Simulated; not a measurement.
Records of electronic-structure calculations.

```xyz
5
Lattice="-2.068 2.562 3.772 2.068 -2.562 3.772 2.068 2.562 -3.772" Properties=species:S:1:pos:R:3 pbc="T T T" subject="Mg2CrCu2: relaxing a made-up structure" method="DFT, PBEsol, plane-wave PAW, default files, scalar-relativistic, ferromagnetic start, cell and ions relaxed at zero pressure (and 1 further level or step)" program="unnamed code" settings_of_one_run="cutoff 420 eV, 9×9×9 k-mesh, Fermi-Dirac occupations, smearing width 0.05 eV, collinear spin, starting moments 0.6 0.6 3 0 0 μB" cost="2 runs, 5.8 min in all on 4 threads of Arm Neoverse N1, shared host (the runs of this entry)" notes="The run is spin-polarised, with a total moment of 3.75 μB a cell (absolute 4.13). Bands cross the Fermi level, so it is a metal or semimetal at this level." space_group_relaxed="Immm" conventional_cell="a = 4.135, b = 5.124, c = 7.544 Å; α = 90.0°, β = 90.0°, γ = 90.0°" volume_per_atom="15.99 Å³ (guess 14.91)" total_moment="3.75 μB in the cell of 5 atoms"
Cu    2.068    1.380    0.000
Cu    0.000    1.182    3.772
Cr    0.000    0.000    0.000
Mg    0.000    2.562    1.498
Mg    2.068    0.000    2.274
```

[Logs are printed without paths, hosts, clocks, repeated set-up lines and the standing remarks that a program may print on its own settings, such as how far it seeks lower states.]

[Hosts, paths, dates, database ids (printed as entryN), source tags and the programs' standing remarks are cut or masked in the printed files.]
